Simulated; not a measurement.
**What do other settings change for 1T-TiS2 zigzag nanoribbon, bare edges (84 atoms)?**

The cell holds 84 atoms: 30 Ti and 54 S. Its edges and angles: a = 10.230 Å, b = 38.578 Å, c = 14.860 Å, α = 90.0°, β = 90.0°, γ = 90.0°. It derives from TiS2 (1T-TiS2). 1T-TiS2 (a = 3.41 Å), rectangular cell with x along the zigzag direction; strip nominally 27 Å wide, 3 periods, 12 Å of vacuum; not relaxed, displaced by a Gaussian of 0.02 Å. Vacuum lies along b and c. The structure repeats along a.

Geometry: as built.

Reference run: Kohn-Sham DFT, PBE, PAW (set soft_2), plane waves, cutoff 420 eV, Γ point, gaussian smearing of 0.05 eV.

| Item | Value |
| --- | --- |
| r.m.s. force component | 0.6509 eV/Å |
| spacing of highest filled and lowest empty level | 0.0913 eV |
| SCF cycles | 14 |
| time | 53 s on 8 threads of Arm Neoverse V2, shared host |

**Question.** The same geometry is run again with each of these changes. How far do the results move, and how long does each run take?
- accuracy low
- cutoff 250 eV
- support functions low

Each row is set against the plane-wave reference (Kohn-Sham DFT, PBE, PAW (set soft_2), plane waves; r.m.s. force component 0.651 eV/Å). Energies are set beside the reference only for runs with its functional, potentials and electron count. Times are for 8 threads of Arm Neoverse V2, shared host. The reference's time includes grids, which some other runs skip.

```tsv
run	Δ force, r.m.s. (meV/Å)	share of r.m.s. force (%)	Δ energy (meV/atom)	cycles	time	host memory (GiB)
reference	-	-	-	14	53 s	6.7
accuracy low	0.001	1.0e-4	0	14	53 s	6.6
cutoff 250 eV	55.0	8.45	417	15	27 s	3.3
support functions low	0.415	0.0638	-0.660	37	3.8 min	6.7
```

Accuracy low had no effect here: forces stay within 0.002 meV/Å and the energy within 0.002 meV/atom. Among numerical settings that move the forces the force difference runs from 0.41 meV/Å (support functions low) to 55 meV/Å (cutoff 250 eV). At 84 atoms the run with support functions low takes roughly 4.3 times the time of plane waves (whose run also made extra analyses, so the like-for-like ratio is larger), in 37 SCF cycles against 14. Differences between support functions and plane waves include what basis error the plane-wave run still has. The main run has no spin polarisation, so moments on Ti can't form in it, and no Hubbard term.

[Logs are printed without paths, hosts, clocks, repeated set-up lines and the standing remarks that a program may print on its own settings, such as how far it seeks lower states.]

[Hosts, paths, dates, database ids (printed as entryN), source tags and the programs' standing remarks are cut or masked in the printed files.]
